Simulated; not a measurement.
Entries from a set of simulations; values are calculated unless marked as measured.

Phonons of Y3SbC antiperovskite. Symmetry: Pm-3m, No. 221, cubic system. The conventional cell has a = 4.873 Å, b = 4.873 Å, c = 4.873 Å, α = 90.00°, β = 90.00°, γ = 90.00°. Nearest to Sb lie 12 Y at 3.45 Å. Nearest to Y lie 2 C at 2.44 Å and 4 Sb at 3.45 Å and 8 Y at 3.45 Å. C has 6 Y at 2.44 Å nearest. Farther neighbours are not listed. The calculation used DFT PBE, scalar-relativistic, plane waves, PAW, with cutoff 420 eV, 4×4×4 k-mesh, Methfessel-Paxton occupations, smearing width 0.2 eV, 2×2×2 q-mesh in one of its runs. The phonon run of the rows without a label of their own is PBE, q 2×2×2, k 4×4×4. The softest mode on the q mesh is -37.7 cm⁻¹ at q = (0.5, 0.5, 0) and the highest frequency, solved or plainly interpolated is 475 cm⁻¹. It took 5 runs, 2.9 min in all on 4 threads of Arm Neoverse V1, shared host (the runs of this entry). The lattice is dynamically unstable at this level: a mode at q = (0.5, 0.5, 0) is imaginary, 37.7i cm⁻¹, so no harmonic coupling constant or resistivity is defined for this structure. These meshes are coarse, and single modes of a metal can move by tens of cm⁻¹ with the k mesh. The mode is weak and these meshes are coarse, so a denser k mesh or another smearing could remove it. The phonon runs are not spin-polarised. The structure was built from a prototype and need not be the compound's stable phase. The program's warnings: vibrations at or below zero. The structure is a hand-built model. The structure was built by hand as an ordered model, and its stability against other phases was not tested.

[Hosts, paths, dates, database ids (printed as entryN), source tags and the programs' standing remarks are cut or masked in the printed files.]
